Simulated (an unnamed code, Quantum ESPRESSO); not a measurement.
# Thickness dependence of 1T-SiSe2, part 4 of 7

Wanted: polarisability and band edges of 1T-SiSe2, layer by layer.

Quantum ESPRESSO 7.5; plane-wave DFT, PBE, PseudoDojo norm-conserving pseudopotentials; geometry by the unnamed code with PAW datasets.

So far. Step 6 (Potential by pp.x, 1 layer): The slope in the vacuum is 0.100 eV/Å for an applied 0.10 V/Å, as it should be. Step 7 (Band structure, 1 layer: no field): Along this path the valence top lies between Γ and M and the conduction bottom at M.

**9. Geometry from the unnamed code, 2 layers**

Level of this step: plane-wave DFT, PBE-D3(BJ), unnamed-code PAW (unnamed code).

System of this step: 1T-SiSe2, 2 layers, AA stacking. The cell holds 6 atoms: 4 Se and 2 Si. Cell: a = 3.510 Å, b = 3.510 Å, c = 23.916 Å, α = 90.0°, β = 90.0°, γ = 120.0°. It derives from SiSe2. Vacuum lies along c.

Contents of input.yaml:

```yaml
crystal:
  lattice:
    - [3.51, 0.0, 0.0]
    - [-1.755, 3.0397491673, 0.0]
    - [0.0, 0.0, 23.9160995562]
  atoms:
    - { symbol: Se, position: [0.6666666667, 0.3333333333, 0.3554091243] }
    - { symbol: Si, position: [0.0, 0.0, 0.3932089707] }
    - { symbol: Se, position: [0.3333333333, 0.6666666667, 0.431008817] }
    - { symbol: Se, position: [0.6666666667, 0.3333333333, 0.568991183] }
    - { symbol: Si, position: [0.0, 0.0, 0.6067910293] }
    - { symbol: Se, position: [0.3333333333, 0.6666666667, 0.6445908757] }
kpoints:
  mp_grid: { grid: [12, 12, 1] }
hamiltonian:
  xc: pbe
  dispersion: d3bj
scf:
  occupations: { method: fermi_dirac, width: 0.05 }
  convergence: { dr2_threshold: 1.0e-08 }
efield:
  axis: 3
  dipole_correction: true
  ramp_position: 0.97
  ramp_width: 0.04
relax:
  f_tol: 0.01
  cell: { fix: [c, alpha, beta] }
output:
  write_potential: true
  write_density: true
  volumetric_format: npy
```

Command:

```
$ dft run input.yaml --threads 4 --pin off --max-ram 16384MiB --backend cpu --events-out ev --progress --plain --runs-dir out
```

Numbers of over 12 decimals in the logs are rounded to 6 here.

Output:

```text
[...]
Crystal: 6 atoms, lattice volume = 255.173 Å³
Basis set: ecut = 420 eV, 4993 PW (Γ), exchange–correlation on 48×48×320 points (8 copies of the dense FFT grid, shifted against one another)
Bands: 44, of which v1, the nominal top of the filled ones, is band 36 counted from 1 (35 counted from 0)
Symmetry: 6 space group operations
k-points: 19 of 144 (time reversal used)
[...]
SCF iter   1: F=—  HF=-23144.462998 eV  |F-HF|=—  |Δ(HF+E_count)|=         —  Δρ=3.29e-3  dr2=3.92e-2  ethr=1.77e-3  p=-0.000 e·Å  D=-6.03e-5 V/Å  ΔV_dip=0.00 eV  dr2_dipole=3.13e-7  V_vac-E_F(+/−)=4.20/4.19 eV  ⟨swp⟩=8.8  Hψ=4100  notcnv=0  defer=7
[...]
SCF iter  10: F=-23144.456942 eV  HF=-23144.456942 eV  |F-HF|=3.71e-10  |Δ(HF+E_count)|=   3.14e-9  Δρ=3.67e-7  dr2=1.04e-9  ethr=1.39e-11  p=0.000 e·Å  D=1.67e-5 V/Å  ΔV_dip=-0.00 eV  dr2_dipole=3.11e-10  V_vac-E_F(+/−)=4.37/4.37 eV  ⟨swp⟩=10.1  Hψ=5692  notcnv=0
SCF 1 converged in 10 iterations: F = -23144.456942 eV  dr2 = 1.04e-9
[...]
relax step   1: F+E_penalty+E_count = -23144.45694169 eV  Δ(F+E_penalty+E_count) = +0.000e0 eV  max|allowed force component| = 6.827e0 eV/Å  Δτ_max = 0.0000 Å  P = +18.286 GPa  Ω = 255.173 Å³  fix = [c, alpha, beta]  reactions: c +15.427 GPa  (10 SCF iters, accepted)
Crystal: 6 atoms, lattice volume = 263.803 Å³
Basis set: ecut = 420 eV, 5089 PW (Γ), exchange–correlation on 48×48×320 points (8 copies of the dense FFT grid, shifted against one another)
[...]
SCF iter   8: F=-23149.186035 eV  HF=-23149.186035 eV  |F-HF|=4.30e-9  |Δ(HF+E_count)|=   7.01e-8  Δρ=8.67e-7  dr2=4.04e-9  ethr=1.39e-11  p=-0.000 e·Å  D=-8.13e-6 V/Å  ΔV_dip=0.00 eV  dr2_dipole=1.42e-11  V_vac-E_F(+/−)=5.09/5.09 eV  ⟨swp⟩=9.9  Hψ=5468  notcnv=0
SCF 2 converged in 8 iterations: F = -23149.186035 eV  dr2 = 4.04e-9
[...]
relax step   2: F+E_penalty+E_count = -23149.18603499 eV  Δ(F+E_penalty+E_count) = -4.729e0 eV  max|allowed force component| = 3.828e0 eV/Å  Δτ_max = 0.1949 Å  P = +7.587 GPa  Ω = 263.803 Å³  energy of the carried Pulay correction = -5.188e-4 eV  fix = [c, alpha, beta]  reactions: c +10.459 GPa  (8 SCF iters, accepted)
Crystal: 6 atoms, lattice volume = 260.519 Å³
Basis set: ecut = 420 eV, 5053 PW (Γ), exchange–correlation on 48×48×320 points (8 copies of the dense FFT grid, shifted against one another)
[...]
SCF iter   9: F=-23151.158892 eV  HF=-23151.158892 eV  |F-HF|=5.60e-10  |Δ(HF+E_count)|=  2.29e-10  Δρ=3.14e-7  dr2=5.72e-10  ethr=1.39e-11  p=-0.000 e·Å  D=-1.61e-6 V/Å  ΔV_dip=0.00 eV  dr2_dipole=1.40e-13  V_vac-E_F(+/−)=5.33/5.33 eV  ⟨swp⟩=10.1  Hψ=5422  notcnv=0
SCF 3 converged in 9 iterations: F = -23151.158892 eV  dr2 = 5.72e-10
relax step   3: F+E_penalty+E_count = -23151.15889193 eV  Δ(F+E_penalty+E_count) = -1.973e0 eV  max|allowed force component| = 1.755e0 eV/Å  Δτ_max = 0.1945 Å  P = +2.849 GPa  Ω = 260.519 Å³  energy of the carried Pulay correction = -3.234e-4 eV  fix = [c, alpha, beta]  reactions: c +6.262 GPa  (9 SCF iters, accepted)
[...]
relax step   4: F+E_penalty+E_count = -23151.60180635 eV  Δ(F+E_penalty+E_count) = -4.429e-1 eV  max|allowed force component| = 2.899e-1 eV/Å  Δτ_max = 0.1946 Å  P = +0.747 GPa  Ω = 254.176 Å³  energy of the carried Pulay correction = +6.108e-5 eV  fix = [c, alpha, beta]  reactions: c +1.905 GPa  (10 SCF iters, accepted)
[...]
relax step   5: F+E_penalty+E_count = -23151.75102318 eV  Δ(F+E_penalty+E_count) = -1.492e-1 eV  max|allowed force component| = 1.071e-1 eV/Å  Δτ_max = 0.1950 Å  P = -0.097 GPa  Ω = 253.856 Å³  energy of the carried Pulay correction = +8.076e-5 eV  fix = [c, alpha, beta]  reactions: c +0.668 GPa  (11 SCF iters, accepted)
[...]
relax step   6: F+E_penalty+E_count = -23151.78815290 eV  Δ(F+E_penalty+E_count) = -3.713e-2 eV  max|allowed force component| = 1.181e-1 eV/Å  Δτ_max = 0.1249 Å  P = -0.177 GPa  Ω = 251.159 Å³  energy of the carried Pulay correction = +2.474e-4 eV  fix = [c, alpha, beta]  reactions: c -0.044 GPa  (9 SCF iters, accepted)
[...]
relax step   7: F+E_penalty+E_count = -23151.79704491 eV  Δ(F+E_penalty+E_count) = -8.892e-3 eV  max|allowed force component| = 2.571e-2 eV/Å  Δτ_max = 0.0869 Å  P = +0.041 GPa  Ω = 249.934 Å³  energy of the carried Pulay correction = +3.236e-4 eV  fix = [c, alpha, beta]  reactions: c +0.105 GPa  (9 SCF iters, accepted)
[...]
relax step   8: F+E_penalty+E_count = -23151.79718512 eV  Δ(F+E_penalty+E_count) = -1.402e-4 eV  max|allowed force component| = 4.333e-3 eV/Å  Δτ_max = 0.0080 Å  P = -0.011 GPa  Ω = 249.871 Å³  energy of the carried Pulay correction = +3.276e-4 eV  fix = [c, alpha, beta]  reactions: c -0.014 GPa  (6 SCF iters, accepted)
[...]
SCF iter   4: F=-23151.796986 eV  HF=-23151.796986 eV  |F-HF|=4.23e-9  |Δ(HF+E_count)|=   3.37e-9  Δρ=9.47e-7  dr2=4.04e-9  ethr=1.39e-11  p=0.000 e·Å  D=3.15e-6 V/Å  ΔV_dip=-0.00 eV  dr2_dipole=2.17e-9  V_vac-E_F(+/−)=5.32/5.32 eV  ⟨swp⟩=11.5  Hψ=5162  notcnv=0
SCF 9 converged in 4 iterations: F = -23151.796986 eV  dr2 = 4.04e-9
relax step   9: F+E_penalty+E_count = -23151.79698621 eV  Δ(F+E_penalty+E_count) = +1.989e-4 eV  max|allowed force component| = 4.305e-3 eV/Å  Δτ_max = 0.0000 Å  P = -0.015 GPa  Ω = 249.871 Å³  fix = [c, alpha, beta]  reactions: c -0.017 GPa  stress off target by 1.35e-2 GPa on what of the cell is left free  SCF on the basis re-selected at this cell (its energy is not comparable with the rows above)  (4 SCF iters)
[...]
SCF converged after 4 iterations
Free energy (F): -23151.796986 eV
[...]
Internal energy: -23151.796208 eV  (E = F + TS)
E sigma→0 (E₀):  -23151.796597 eV
Entropy (-TS):   -0.000778 eV (-0.130 meV/atom)
Fermi energy:    1.708550 eV
Dipole field:    D = -0.000053 V/Å  (p = -0.000073 e·Å, saw-weighted, corrected)
Work function:   Φ+ = 5.3214 eV   Φ− = 5.3201 eV
[...]
--- Forces (eV/Å), atoms counted from 1 ---
  atom   1  Se     0.00000000     0.00000000     0.00304672
  atom   2  Si    -0.00000000    -0.00000000    -0.00028474
  atom   3  Se    -0.00000000    -0.00000000    -0.00427360
  atom   4  Se     0.00000000     0.00000000     0.00430748
  atom   5  Si     0.00000000     0.00000000     0.00023083
  atom   6  Se    -0.00000000    -0.00000000    -0.00301018
  max |Σ_I F_I| component: 1.65e-5 eV/Å
--- Stress (GPa, compression-positive) ---
       -0.013507       0.000000      -0.000000
        0.000000      -0.013507      -0.000000
       -0.000000      -0.000000      -0.017311
  P = ⅓ Tr σ = -0.0148 GPa (-0.148 kbar)
--- Band table (eV; the first three rows and the last of 19) ---
  k-point 0: bands = [... 32 lower, 1.1062, 1.1062, 1.1500, 1.1500, 3.6913, 4.2120, 5.0471, 5.0911, ... 4 higher]
  k-point 1: bands = [... 32 lower, 0.7817, 0.8643, 1.3710, 1.4277, 4.2900, 4.5567, 5.3905, 5.4824, ... 4 higher]
  k-point 2: bands = [... 32 lower, -0.1476, 0.6908, 1.3862, 1.4792, 4.0909, 4.3026, 5.5825, 5.9843, ... 4 higher]
  k-point 18: bands = [... 32 lower, -0.1813, -0.1813, 0.3833, 0.3833, 3.1035, 3.7362, 6.4938, 6.4938, ... 4 higher]
--- Relaxed structure (8 steps of the walk, 8 accepted, 1 SCFs on fresh bases) ---
[...]
cell:  # Å, volume = 249.8706 Å³
    - [3.473338, -2.7134999144793033e-18, 0]
    - [-1.736669, 3.007999, 0]
    - [0, 0, 23.9160995562]
  atoms:
    - { symbol: Se, position: [0.666667, 0.333333, 0.314046] }
    - { symbol: Si, position: [0, 0, 0.374147] }
    - { symbol: Se, position: [0.333333, 0.666667, 0.434185] }
    - { symbol: Se, position: [0.666667, 0.333333, 0.565815] }
    - { symbol: Si, position: [0, 0, 0.625853] }
    - { symbol: Se, position: [0.333333, 0.666667, 0.685954] }
```

The job ended after 52 s (4 threads of Arm Neoverse V1, shared host; peak memory 0.63 GiB; 3.2 min of CPU time).

Relaxation path:

```csv
step,energy less that of the first step (eV),largest force component (eV/Å),pressure (GPa),volume (Å³)
1,0.0000,6.8274,18.29,255.17
2,-4.7291,3.8280,7.59,263.80
3,-6.7019,1.7546,2.85,260.52
4,-7.1449,0.2899,0.75,254.18
5,-7.2941,0.1071,-0.10,253.86
6,-7.3312,0.1181,-0.18,251.16
7,-7.3401,0.0257,0.04,249.93
8,-7.3402,0.0043,-0.01,249.87
9*,-7.3400,0.0043,-0.01,249.87
```

Relaxation steps marked * repeat the geometry before them on a plane-wave basis chosen anew for their cell, so energy and pressure can jump there.

Forces are held to the 6 operations that the run works with; a distortion that breaks them can't arise in this run.

```csv
cell as run,before,after,change
a (Å),3.510,3.473,-1.0 %
b (Å),3.510,3.473,-1.0 %
```

The atoms that moved most (Å, along periodic axes as changes of fractional coordinates times the final cell, across vacuum about the mean position):

```csv
atom,dx,dy,dz,length
Se6,0.000,0.000,0.989,0.989
Se1,0.000,0.000,-0.989,0.989
Si2,0.000,0.000,-0.456,0.456
Si5,0.000,0.000,0.456,0.456
Se3,0.000,0.000,0.076,0.076
Se4,0.000,0.000,-0.076,0.076
```

Final coordinates:

```cif
data_structure
_symmetry_space_group_name_H-M 'P 1'
_symmetry_Int_Tables_number 1
_cell_length_a 3.4733
_cell_length_b 3.4733
_cell_length_c 23.9161
_cell_angle_alpha 90.000
_cell_angle_beta 90.000
_cell_angle_gamma 120.000
_cell_volume 249.87
loop_
_atom_site_label
_atom_site_type_symbol
_atom_site_fract_x
_atom_site_fract_y
_atom_site_fract_z
_atom_site_occupancy
Se1 Se 0.66667 0.33333 0.31405 1
Si2 Si 0.00000 0.00000 0.37415 1
Se3 Se 0.33333 0.66667 0.43419 1
Se4 Se 0.66667 0.33333 0.56581 1
Si5 Si 0.00000 0.00000 0.62585 1
Se6 Se 0.33333 0.66667 0.68595 1
```

This step gave:

```
free energy                                                      : -23151.7970 eV
energy at zero smearing                                          : -23151.7966 eV
smearing term TS                                                 : 7.78e-4 eV
Fermi energy                                                     : 1.709 eV
gap by band count                                                : 0.4022 eV
dipole along the normal                                          : -7.31e-5 e·Å
vacuum level at the upper face over a Fermi level inside the gap : 5.321 eV
vacuum level at the lower face over a Fermi level inside the gap : 5.320 eV
```

**10. SCF with pw.x, 2 layers: no field**

Level of this step: plane-wave DFT, PBE, PseudoDojo norm-conserving pseudopotentials (Quantum ESPRESSO 7.5).

Contents of n2.f0.in:

```
&control
  prefix = 'n2.f0'
  outdir = './out'
  pseudo_dir = './pseudo'
  calculation = 'scf'
  tprnfor = .true.
  tefield = .true.
  dipfield = .true.
/
&system
  ibrav = 0
  nat = 6
  ntyp = 2
  ecutwfc = 78
  ecutrho = 312
  occupations = 'smearing'
  smearing = 'fd'
  degauss = 0.004
  edir = 3
  emaxpos = 0.97
  eopreg = 0.04
  eamp = 0.0
  nbnd = 40
/
&electrons
  conv_thr = 1e-09
  mixing_beta = 0.4
  electron_maxstep = 120
  mixing_mode = 'plain'
/
ATOMIC_SPECIES
  Se  78.9710  Se.dojo-sr-pbe-0.4.1-standard.upf
  Si  28.0850  Si.dojo-sr-pbe-0.4.1-standard.upf
CELL_PARAMETERS angstrom
  3.47333844839844 -0.00000000000000 0.00000000000000
  -1.73666922419922 3.00799933225427 0.00000000000000
  0.00000000000000 0.00000000000000 23.91609955620000
ATOMIC_POSITIONS crystal
  Se  0.666666666667 0.333333333333 0.314046113176
  Si  0.000000000000 -0.000000000000 0.374147210003
  Se  0.333333333333 0.666666666667 0.434185066644
  Se  0.666666666667 0.333333333333 0.565814944611
  Si  -0.000000000000 0.000000000000 0.625852764785
  Se  0.333333333333 0.666666666667 0.685953900781
K_POINTS automatic
  12 12 1 0 0 0
```

Command:

```
$ OMP_NUM_THREADS=1 mpirun -n 4 pw.x -nk 4 -in n2.f0.in > n2.f0.out
```

Output:

```text
[banner, memory and clock lines left out]
Program PWSCF v.7.5 starts
[...]
number of electrons       =        72.00
     number of Kohn-Sham states=           40
     kinetic-energy cutoff     =      78.0000  Ry
     charge density cutoff     =     312.0000  Ry
[...]
number of k points=    74  Fermi-Dirac smearing, width (Ry)=  0.0040
[...]
Dense  grid:   156987 G-vectors     FFT dimensions: (  40,  40, 256)
[...]
negative rho (up, down):  3.126E-06 0.000E+00
[...]
Starting wfcs are   44 randomized atomic wfcs
[...]
negative rho (up, down):  8.411E-07 0.000E+00
[...]
estimated scf accuracy    <       0.08214480 Ry
[...]
negative rho (up, down):  5.146E-08 0.000E+00
[...]
estimated scf accuracy    <       0.01918677 Ry
[...]
negative rho (up, down):  1.120E-08 0.000E+00
[...]
estimated scf accuracy    <       0.00471679 Ry
[...]
estimated scf accuracy    <       0.00359477 Ry
[...]
estimated scf accuracy    <       0.00008474 Ry
[...]
estimated scf accuracy    <       0.00004832 Ry
[...]
estimated scf accuracy    <       0.00005084 Ry
[...]
estimated scf accuracy    <       0.00001312 Ry
[...]
estimated scf accuracy    <       0.00000020 Ry
[...]
estimated scf accuracy    <       0.00000039 Ry
[...]
estimated scf accuracy    <       0.00000007 Ry
[...]
Total length         43.3871 bohr
[...]
estimated scf accuracy    <       0.00000001 Ry
[...]
Computed dipole along edir(3) :
        Dipole                0.0000 Ry au,          0.0001 Debye
        Dipole field          0.0000 Ry au,
        Potential amp.       -0.0000 Ry
        Total length         43.3871 bohr
[...]
the Fermi energy is     1.9198 ev
!    total energy              =    -986.95330209 Ry
     estimated scf accuracy    <          3.2E-10 Ry
     smearing contrib. (-TS)   =      -0.00008460 Ry
     internal energy E=F+TS    =    -986.95321748 Ry
[...]
one-electron contribution =   -4078.21873586 Ry
     hartree contribution      =    2038.83238358 Ry
     xc contribution           =    -200.09553532 Ry
     ewald contribution        =    1252.52867012 Ry
     electric field correction =       0.00000000 Ry
     convergence has been achieved in  13 iterations
[...]
Total force =     0.006628     Total SCF correction =     0.000112
[...]
```

Numbers from this step:

| Item | Value |
| --- | --- |
| free energy | -13428.1838 eV |
| energy at zero smearing | -13428.1832 eV |
| Fermi energy | 1.920 eV |
| dipole along the normal | 2.08e-5 e·Å |
| valence top, on the run's zero | 1.687 eV |
| conduction bottom, on the run's zero | 2.090 eV |
| gap by band count | 0.4031 eV |

**11. Potential by pp.x, 2 layers**

Contents of n2.f0.pot.in:

```
&inputpp
  prefix = 'n2.f0'
  outdir = './out'
  filplot = 'n2.f0.pot.dat'
  plot_num = 11
/
```

Command:

```
$ OMP_NUM_THREADS=1 mpirun -n 4 pp.x -in n2.f0.pot.in > n2.f0.pot.out
```

Numbers from this step:

| Property | Result |
| --- | --- |
| slope of the potential above | 8.05e-5 eV/Å |
| upper vacuum line continued to the top atoms, over the valence top | 5.571 eV |
| slope of the potential below | -4.69e-5 eV/Å |
| lower vacuum line continued to the bottom atoms, over the valence top | 5.572 eV |
| vacuum level at the upper face over the valence top of the mesh | 5.571 eV |
| vacuum level at the lower face over the valence top of the mesh | 5.572 eV |

**12. Ground state, 2 layers: field 0.1 V/Å**

n2.f1.in, as its differences from the input of step 10:

```diff
@@ -1,3 +1,3 @@
 &control
-  prefix = 'n2.f0'
+  prefix = 'n2.f1'
   outdir = './out'
@@ -21,3 +21,3 @@
   eopreg = 0.04
-  eamp = 0.0
+  eamp = 0.00194469
   nbnd = 40
@@ -29,2 +29,3 @@
   mixing_mode = 'plain'
+  startingpot = 'file'
 /
```

Command:

```
$ cp -r out/n2.f0.save out/n2.f1.save
$ OMP_NUM_THREADS=1 mpirun -n 4 pw.x -nk 4 -in n2.f1.in > n2.f1.out
```

Output:

```text
[banner, memory and clock lines left out]
Program PWSCF v.7.5 starts
[...]
number of electrons       =        72.00
     number of Kohn-Sham states=           40
     kinetic-energy cutoff     =      78.0000  Ry
     charge density cutoff     =     312.0000  Ry
[...]
number of k points=    74  Fermi-Dirac smearing, width (Ry)=  0.0040
[...]
Dense  grid:   156987 G-vectors     FFT dimensions: (  40,  40, 256)
     The initial density is read from file :
[...]
Starting wfcs are   44 randomized atomic wfcs
[...]
estimated scf accuracy    <       0.04628221 Ry
[...]
estimated scf accuracy    <       9.00187383 Ry
[...]
estimated scf accuracy    <       0.00796557 Ry
[...]
estimated scf accuracy    <       0.00460118 Ry
[...]
estimated scf accuracy    <       0.00324966 Ry
[...]
estimated scf accuracy    <       0.00228639 Ry
[...]
estimated scf accuracy    <       0.00102482 Ry
[...]
estimated scf accuracy    <       0.00073233 Ry
[...]
estimated scf accuracy    <       0.00037695 Ry
[...]
estimated scf accuracy    <       0.00011845 Ry
[...]
estimated scf accuracy    <       0.00001892 Ry
[...]
estimated scf accuracy    <       0.00000073 Ry
[...]
estimated scf accuracy    <       0.00000014 Ry
[...]
estimated scf accuracy    <       0.00000007 Ry
[...]
estimated scf accuracy    <       0.00000002 Ry
[...]
Computed dipole along edir(3) :
        Dipole                0.1143 Ry au,          0.2904 Debye
        Dipole field          0.0009 Ry au,
        E field amplitude [Ha a.u.]:  1.9447E-03
        Potential amp.        0.0949 Ry
        Total length         43.3871 bohr
[...]
the Fermi energy is     1.9342 ev
!    total energy              =    -986.95352427 Ry
     estimated scf accuracy    <          8.4E-10 Ry
     smearing contrib. (-TS)   =      -0.00009249 Ry
     internal energy E=F+TS    =    -986.95343178 Ry
[...]
one-electron contribution =   -4078.21663201 Ry
     hartree contribution      =    2038.83034621 Ry
     xc contribution           =    -200.09546900 Ry
     ewald contribution        =    1252.52867012 Ry
     electric field correction =      -0.00034710 Ry
     convergence has been achieved in  16 iterations
[...]
Total force =     0.006771     Total SCF correction =     0.000167
[...]
```

Numbers from this step:

```
free energy                          : -13428.1868 eV
energy at zero smearing              : -13428.1861 eV
Fermi energy                         : 1.934 eV
dipole along the normal              : 0.06046 e·Å
valence top, on the run's zero       : 1.711 eV
conduction bottom, on the run's zero : 2.096 eV
gap by band count                    : 0.3857 eV
```

**13. Potential by pp.x, 2 layers**

Contents of n2.f1.pot.in:

```
&inputpp
  prefix = 'n2.f1'
  outdir = './out'
  filplot = 'n2.f1.pot.dat'
  plot_num = 11
/
```

Command:

```
$ OMP_NUM_THREADS=1 mpirun -n 4 pp.x -in n2.f1.pot.in > n2.f1.pot.out
```

Read from the output:

| Property | Result |
| --- | --- |
| slope of the potential above | 0.1001 eV/Å |
| upper vacuum line continued to the top atoms, over the valence top | 5.482 eV |
| slope of the potential below | 0.09994 eV/Å |
| lower vacuum line continued to the bottom atoms, over the valence top | 5.640 eV |

The slope in the vacuum is 0.100 eV/Å for an applied 0.10 V/Å, as it should be.

(Part 4 of 7 ends here.)

[Logs are printed without paths, hosts, clocks, repeated set-up lines and the standing remarks that a program may print on its own settings, such as how far it seeks lower states.]

[Hosts, paths, dates, database ids (printed as entryN), source tags and the programs' standing remarks are cut or masked in the printed files.]

[Maps of the electrostatic potential energy from the unnamed code leave out the sawtooth potential of an applied field or a dipole correction, so their vacuum need not be flat; planar profiles and work functions include it.]
